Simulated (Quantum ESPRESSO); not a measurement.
# λ and ρ(T) of Mo (Im-3m) from pw.x, ph.x and EPW, part 4 of 5

Wanted: λ, Tc and ρ(T) of Mo (Im-3m) from Quantum ESPRESSO and EPW.

Quantum ESPRESSO 7.5; DFT PBE, scalar-relativistic, plane waves, PseudoDojo 0.4.1 norm-conserving pseudopotentials.

So far, coupling constant λ: step 8 (coupling and Tc: fine k 20×20×20, q 10×10×10, width 0.15 …) 0.427. Also resistivity at 300 K (μΩ cm): step 9 (resistivity: fine k 24×24×24, q 12×12×12, adaptive width …) 5.41.

**10. Coupling and Tc, input with a fault, fine q mesh 10×10×10, fine mesh 10×10×10**

A variant of the settings follows.

File bad.in:

```
--
 &inputepw
    prefix='x',
    outdir='./tmp',
    dvscf_dir='./save',
    elph=.true.,
    etf_mem=1,
    nbndsub=9,
    bands_skipped='exclude_bands = 1-4',
    use_ws=.true.,
    vme='wannier',
    asr_typ='crystal',
    nk1=8,
    nk2=8,
    nk3=8,
    nq1=4,
    nq2=4,
    nq3=4,
    amass(1)=95.95,
    epwwrite=.false.,
    epwread=.true.,
    wannierize=.false.,
    nkf1=10,
    nkf2=10,
    nkf3=10,
    nqf1=10,
    nqf2=10,
    nqf3=10,
    mp_mesh_k=.true.,
    ephwrite=.true.,
    eliashberg=.true.,
    liso=.true.,
    limag=.true.,
    tc_linear=.true.,
    tc_linear_solver='lapack',
    fsthick=0.4,
    degaussw=0.01,
    degaussq=0.5,
    nqstep=500,
    muc=0.13,
    wscut=0.3,
    nsiter=500,
    nstemp=7,
    temps=0.5 1.0 2.0 4.0 8.0 16.0 32.0,
 /
```

The run is started by

```console
$ OMP_NUM_THREADS=1 mpirun -n 8 epw.x -nk 8 -in bad.in > bad.out
```

What it wrote:

```text
[the first part of the log is left out]
                  Fermi level (eV) =    0.212002197655101D+02
     DOS(states/spin/eV/Unit Cell) =    0.218104656654320D+01
            Electron smearing (eV) =    0.100000000000000D-01
                 Fermi window (eV) =    0.400000000000000D+00
     Finish writing .ephmat files
     ===================================================================
     Memory usage:  VmHWM =        46Mb
                   VmPeak =       522Mb
     ===================================================================
     Finish writing dos file x.dos
     Finish writing phdos files x.phdos and x.phdos_proj
     ===================================================================
     Solve isotropic Eliashberg equations
     ===================================================================
     Finish reading freq file
                  Fermi level (eV) =     2.1200219766E+01
     DOS(states/spin/eV/Unit Cell) =     2.1810465665E+00
            Electron smearing (eV) =     1.0000000000E-02
                 Fermi window (eV) =     4.0000000000E-01
     Nr irreducible k-points within the Fermi shell =        17 out of        47
           2 bands within the Fermi window
     Finish reading egnv file
     Max nr of q-points =       360
     Finish reading ikmap files
     Start reading .ephmat files
     Finish reading .ephmat files
     a2f file is not found to estimate initial gap: calculating a2f files
     Finish reading a2f file
     Electron-phonon coupling strength =    1.8879857
     Estimated Tc using McMillan expression =  36.8877 K for muc =   0.1300
     Estimated Tc using Allen-Dynes modified McMillan expression =  41.3283 K
     Estimated Tc using SISSO machine learning model =  43.2145 K
     Estimated w_log =  24.7593 meV
     Estimated BCS superconducting gap using McMillan Tc =   5.5946 meV
     Start: Solving (isotropic) linearized Eliashberg equation with solver = lapack
     For the first Temp.    0.50  K
       Total number of frequency points nsiw(     1) =   1108
       Cutoff frequency wscut =     0.3001
     Superconducting transition temp. Tc is the one which has Max. eigenvalue close to 1
      -----------------------------------------------------------------
             Temp.       Max.         nsiw     wscut    Nr. of iters
             (K)       eigenvalue    (itemp)   (eV)      to Converge
      -----------------------------------------------------------------
             0.50      8.6106926     1108      0.3001        1
             1.00      7.4082440      554      0.3002        1
             2.00      6.2108920      277      0.3005        1
             4.00      5.0209234      139      0.3021        1
             8.00      3.8417171       69      0.3010        1
            16.00      2.6764815       35      0.3075        1
            32.00      1.5392563       17      0.3032        1
      -----------------------------------------------------------------
     Finish: Solving (isotropic) linearized Eliashberg equation
```

The job ended after 5.4 min (8 MPI ranks of Arm Neoverse N1, shared host; 35 min of CPU time).

This step gave:

```yaml
coupling_constant_lambda: 1.888
log_mean_phonon_energy_omega_log: 24.76 meV
density_of_states_at_the_fermi_level: 2.181 states/eV a spin and cell
fermi_level_on_the_fine_mesh: 21.20 eV
```

This input has a delta width far below the mesh spacing, and its λ = 1.89 is no result.

**11. Resistivity: fine k 32×32×32, q 16×16×16, adaptive width, window 0.32 eV**

At these temperatures only states within a few k_B T of the Fermi level carry current, so the mesh must be dense; it is refined.

File bte-2.in:

```
--
 &inputepw
    prefix='x',
    outdir='./tmp',
    dvscf_dir='./save',
    elph=.true.,
    etf_mem=1,
    nbndsub=9,
    bands_skipped='exclude_bands = 1-4',
    use_ws=.true.,
    vme='wannier',
    asr_typ='crystal',
    nk1=8,
    nk2=8,
    nk3=8,
    nq1=4,
    nq2=4,
    nq3=4,
    amass(1)=95.95,
    epwwrite=.false.,
    epwread=.true.,
    wannierize=.false.,
    nkf1=32,
    nkf2=32,
    nkf3=32,
    nqf1=16,
    nqf2=16,
    nqf3=16,
    mp_mesh_k=.true.,
    scattering=.true.,
    iterative_bte=.true.,
    epmatkqread=.false.,
    assume_metal=.true.,
    int_mob=.false.,
    carrier=.false.,
    ngaussw=-99,
    mob_maxiter=200,
    broyden_beta=0.7,
    fsthick=0.32,
    degaussw=0.0,
    nstemp=6,
    temps=150 200 273 300 400 500,
    restart=.false.,
    selecqread=.false.,
 /
```

The run is started by

```console
$ OMP_NUM_THREADS=1 mpirun -n 8 epw.x -nk 8 -in bte-2.in > bte-2.out
```

What it wrote:

```text
[the first part of the log is left out]
     =============================================================================================
     Start solving iterative Boltzmann Transport Equation
     =============================================================================================
     Iteration number:         1
     =============================================================================================
       Temp     Fermi        DOS        Population SR                 Conductivity
        [K]      [eV]    [states/Ry] [carriers per cell]               [Ohm.cm]^-1
     =============================================================================================
      150.000  21.1404   0.28253E+01  -0.10741E-13    0.478667E+06    0.682449E-12   -0.160437E-11
                                      -0.87708E-14   -0.465741E-11    0.478667E+06    0.311286E-12
                                      -0.17208E-14   -0.718490E-13    0.130503E-11    0.478667E+06
      200.000  21.1395   0.26336E+01   0.63421E-14    0.354281E+06   -0.241252E-11   -0.225089E-11
                                      -0.27200E-14   -0.772244E-12    0.354281E+06    0.640541E-12
                                       0.80214E-14   -0.188572E-11   -0.305309E-12    0.354281E+06
      273.000  21.1378   0.33806E+01   0.21094E-14    0.249106E+06   -0.823129E-12   -0.152654E-12
                                      -0.98810E-14    0.101170E-11    0.249106E+06   -0.190667E-11
                                       0.29820E-14    0.685440E-12   -0.178993E-11    0.249106E+06
      300.000  21.1370   0.36595E+01   0.24286E-15    0.223221E+06    0.511836E-12   -0.335239E-12
                                      -0.52874E-14   -0.284354E-12    0.223221E+06   -0.174803E-11
                                      -0.98949E-14   -0.150857E-11    0.754285E-12    0.223221E+06
      400.000  21.1341   0.75306E+01   0.11102E-14    0.158836E+06   -0.302313E-12    0.140674E-12
                                      -0.18804E-14    0.793197E-13    0.158836E+06    0.710881E-12
                                      -0.46560E-14    0.426524E-12    0.823096E-13    0.158836E+06
      500.000  21.1309   0.16251E+01  -0.57316E-14    0.121689E+06    0.568707E-13   -0.718624E-13
                                      -0.19151E-14    0.158639E-12    0.121689E+06    0.230463E-12
                                      -0.43108E-15    0.179566E-12    0.128695E-12    0.121689E+06
                                                      0.478667E+06    Max error
     [...]
     Iteration number:        25
     =============================================================================================
       Temp     Fermi        DOS        Population SR                 Conductivity
        [K]      [eV]    [states/Ry] [carriers per cell]               [Ohm.cm]^-1
     =============================================================================================
      150.000  21.1404   0.28253E+01  -0.17875E-13    0.497316E+06   -0.341224E-12   -0.502890E-12
                                       0.14322E-13   -0.410068E-11    0.497316E+06    0.212515E-11
                                       0.55511E-14   -0.429227E-11    0.526801E-11    0.497316E+06
      200.000  21.1395   0.26336E+01  -0.34972E-14    0.367536E+06    0.939863E-12   -0.329852E-11
                                      -0.53568E-14   -0.146667E-12    0.367536E+06   -0.532800E-12
                                      -0.62172E-14   -0.170635E-12   -0.284654E-11    0.367536E+06
      273.000  21.1378   0.33806E+01  -0.44513E-14    0.257824E+06    0.243197E-11    0.166570E-11
                                      -0.44825E-14    0.257564E-11    0.257824E+06    0.298122E-11
                                       0.50099E-14   -0.465456E-12   -0.131708E-12    0.257824E+06
      300.000  21.1370   0.36595E+01   0.48711E-14    0.230845E+06    0.550748E-12    0.293321E-12
                                      -0.29143E-14   -0.589660E-12    0.230845E+06    0.244843E-11
                                       0.58824E-14   -0.249933E-11   -0.173611E-12    0.230845E+06
      400.000  21.1341   0.75306E+01   0.15682E-14    0.163826E+06   -0.897959E-12    0.119714E-12
                                      -0.29282E-14    0.679455E-12    0.163826E+06   -0.158341E-11
                                       0.84568E-15   -0.149797E-13    0.565707E-12    0.163826E+06
      500.000  21.1309   0.16251E+01   0.14988E-14    0.125251E+06   -0.320272E-12    0.362147E-12
                                      -0.62449E-15   -0.227483E-12    0.125251E+06   -0.559742E-12
                                      -0.76328E-15   -0.718665E-13    0.867877E-13    0.125251E+06
                                                      0.724918E-06    Max error
```

Elapsed: 25 min, on 8 MPI ranks; 2.8 h of CPU time.

Numbers from this step:

```
resistivity at 300 K : 4.332 μΩ cm
```

Resistivity, by row:

| T (K) | rho_xx (μΩ cm) | rho_yy | rho_zz | relaxation-time approximation, mean of the axes (μΩ cm) |
| --- | --- | --- | --- | --- |
| 150 | 2.011 | 2.011 | 2.011 | 2.046 |
| 200 | 2.721 | 2.721 | 2.721 | 2.778 |
| 273 | 3.879 | 3.879 | 3.879 | 3.981 |
| 300 | 4.332 | 4.332 | 4.332 | 4.455 |
| 400 | 6.104 | 6.104 | 6.104 | 6.316 |
| 500 | 7.984 | 7.984 | 7.984 | 8.303 |

ρ(300 K) = 4.33 μΩ cm, against 5.41 before (-20 %); the relaxation-time start gave 4.45. The largest adaptive width printed is 0.49 eV, against a window of 0.32 eV outside which no state is counted.

**12. Coupling and Tc: fine k 32×32×32, q 16×16×16, width 0.1 eV, window 0.41 eV**

The sum is repeated with other meshes, delta width and window to test it.

File a2f-2.in:

```
--
 &inputepw
    prefix='x',
    outdir='./tmp',
    dvscf_dir='./save',
    elph=.true.,
    etf_mem=1,
    nbndsub=9,
    bands_skipped='exclude_bands = 1-4',
    use_ws=.true.,
    vme='wannier',
    asr_typ='crystal',
    nk1=8,
    nk2=8,
    nk3=8,
    nq1=4,
    nq2=4,
    nq3=4,
    amass(1)=95.95,
    epwwrite=.false.,
    epwread=.true.,
    wannierize=.false.,
    nkf1=32,
    nkf2=32,
    nkf3=32,
    nqf1=16,
    nqf2=16,
    nqf3=16,
    mp_mesh_k=.true.,
    ephwrite=.true.,
    eliashberg=.true.,
    liso=.true.,
    limag=.true.,
    tc_linear=.true.,
    tc_linear_solver='lapack',
    fsthick=0.41,
    degaussw=0.1,
    degaussq=0.5,
    nqstep=500,
    muc=0.13,
    wscut=0.3,
    nsiter=500,
    nstemp=7,
    temps=0.5 1.0 2.0 4.0 8.0 16.0 32.0,
 /
```

The run is started by

```console
$ OMP_NUM_THREADS=1 mpirun -n 8 epw.x -nk 8 -in a2f-2.in > a2f-2.out
```

What it wrote:

```text
[the first part of the log is left out]
            Electron smearing (eV) =    0.100000000000000D+00
                 Fermi window (eV) =    0.410000000000000D+00
     Finish writing .ephmat files
     ===================================================================
     Memory usage:  VmHWM =        48Mb
                   VmPeak =       524Mb
     ===================================================================
     Finish writing dos file x.dos
     Finish writing phdos files x.phdos and x.phdos_proj
     ===================================================================
     Solve isotropic Eliashberg equations
     ===================================================================
     Finish reading freq file
                  Fermi level (eV) =     2.1140130112E+01
     DOS(states/spin/eV/Unit Cell) =     3.0367974289E-01
            Electron smearing (eV) =     1.0000000000E-01
                 Fermi window (eV) =     4.1000000000E-01
     Nr irreducible k-points within the Fermi shell =       236 out of       897
           2 bands within the Fermi window
     Finish reading egnv file
     Max nr of q-points =      1248
     Finish reading ikmap files
     Start reading .ephmat files
     Finish reading .ephmat files
     a2f file is not found to estimate initial gap: calculating a2f files
     Finish reading a2f file
     Electron-phonon coupling strength =    0.5036285
     Estimated Tc using McMillan expression =   2.0168 K for muc =   0.1300
     Estimated Tc using Allen-Dynes modified McMillan expression =   2.0523 K
     Estimated Tc using SISSO machine learning model =   2.1295 K
     Estimated w_log =  22.8276 meV
     Estimated BCS superconducting gap using McMillan Tc =   0.3059 meV
     WARNING WARNING WARNING
     The code may crash since tempsmax =   32.000 K is larger than McMillan Tc =     2.017 K
     Start: Solving (isotropic) linearized Eliashberg equation with solver = lapack
     For the first Temp.    0.50  K
       Total number of frequency points nsiw(     1) =   1108
       Cutoff frequency wscut =     0.3001
     Superconducting transition temp. Tc is the one which has Max. eigenvalue close to 1
      -----------------------------------------------------------------
             Temp.       Max.         nsiw     wscut    Nr. of iters
             (K)       eigenvalue    (itemp)   (eV)      to Converge
      -----------------------------------------------------------------
             0.50      1.6890211     1108      0.3001        1
             1.00      1.4349861      554      0.3002        1
             2.00      1.1826037      277      0.3005        1
             4.00      0.9328666      139      0.3021        1
             8.00      0.6864016       69      0.3010        1
            16.00      0.4471381       35      0.3075        1
            32.00      0.2213468       17      0.3032        1
      -----------------------------------------------------------------
     Finish: Solving (isotropic) linearized Eliashberg equation
```

Elapsed: 28 min, on 8 MPI ranks.

This step gave:

* coupling constant λ: 0.5036
* log mean phonon energy ħω_log: 22.83 meV
* density of states at the Fermi level: 0.3037 states/eV a spin and cell
* Fermi level on the fine mesh: 21.14 eV

The a2F by phonon energy; read off at these points:

phonon energy (meV), a2F and a bar:
```
      3.0      0.000 
      4.0      0.002 
      5.0      0.000 
      6.0      0.001 
      7.0      0.008 
      8.0      0.003 
      9.0      0.005 
     10.0      0.004 
     11.0      0.018 #
     12.0      0.010 #
     13.0      0.017 #
     14.0      0.030 ##
     15.0      0.033 ##
     16.0      0.039 ##
     17.0      0.077 ####
     18.0      0.198 ##########
     19.0      0.339 ##################
     20.0      0.405 #####################
     21.0      0.483 #########################
     22.0      0.510 ###########################
     23.0      0.531 ############################
     23.7      0.576 ##############################
     24.0      0.501 ##########################
     25.0      0.483 #########################
     26.0      0.402 #####################
     27.0      0.319 #################
     28.0      0.331 #################
     29.0      0.238 ############
     30.0      0.397 #####################
     31.0      0.347 ##################
     32.0      0.147 ########
     33.0      0.020 #
     34.0      0.000 
     35.0      0.000
```

Tc lies where the eigenvalue is 1; mu* = 0.13. Eigenvalue against temperature:

| T (K) | largest eigenvalue of the linearised gap equation |
| --- | --- |
| 0.5 | 1.689 |
| 1 | 1.435 |
| 2 | 1.183 |
| 4 | 0.9329 |
| 8 | 0.6864 |
| 16 | 0.4471 |
| 32 | 0.2213 |

λ = 0.504 and ħω_log = 22.8 meV, against 0.427 and 22.7 with fine k 20×20×20, q 10×10×10, width 0.15 eV (+18 % in λ). The eigenvalue passes 1 near 3.3 K.

(Continued in part 5 of 5.)

[The logs of pw.x and epw.x are selected lines.]

[Logs are printed without paths, hosts, clocks, repeated set-up lines and the standing remarks that a program may print on its own settings, such as how far it seeks lower states.]

[Hosts, paths, dates, database ids (printed as entryN), source tags and the programs' standing remarks are cut or masked in the printed files.]
